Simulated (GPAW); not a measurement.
```cif
data_zr2s2n
_symmetry_space_group_name_H-M 'P 1'
_symmetry_Int_Tables_number 1
_cell_length_a 3.4145
_cell_length_b 3.4145
_cell_length_c 21.7433
_cell_angle_alpha 90.000
_cell_angle_beta 90.000
_cell_angle_gamma 120.000
_cell_volume 219.54
loop_
_atom_site_label
_atom_site_type_symbol
_atom_site_fract_x
_atom_site_fract_y
_atom_site_fract_z
_atom_site_occupancy
S1 S 0.33333 0.66666 0.36793 1
Zr2 Zr 0.66667 0.33333 0.44051 1
N3 N 0.00000 0.00000 0.50000 1
Zr4 Zr 0.33333 0.66666 0.55949 1
S5 S 0.66667 0.33333 0.63207 1
_calc_subject 'Zr2NS2 MXene monolayer in an electric field'
_calc_method 'GPAW, PAW setups; slab in vacuum (and 2 further levels or steps)'
_calc_program 'GPAW 26.7.0'
_calc_settings_of_one_run 'mode pw, cutoff 500 eV, PBE, k mesh (12, 12), fermi-dirac smearing, smearing width 0.05 eV, nbands 160, dipole on, probe 5.8 Å, vac 8 Å'
_calc_cost '9 runs, 54 min in all on 1 thread of Arm Neoverse V1, shared host (the runs of this entry)'
_calc_notes 'The cell holds an odd number of electrons, so without spin polarisation it must come out metallic and without a moment, whatever its true state. The layer’s cell and atoms come from the relaxation; spin-orbit coupling and temperature are left out.'
_calc_work_function_upper_and_lower_face '5.774 and 5.767 eV'
_calc_dipole_along_the_normal '-3.9e-4 e Å'
_calc_induced_dipole_per_field '0.418 e Å per V/Å'
_calc_out_of_plane_polarisability_per_area_alpha_eps_0_a '7.50 Å'
```

[Logs are printed without paths, hosts, clocks, repeated set-up lines and the standing remarks that a program may print on its own settings, such as how far it seeks lower states.]

[Hosts, paths, dates, database ids (printed as entryN), source tags and the programs' standing remarks are cut or masked in the printed files.]
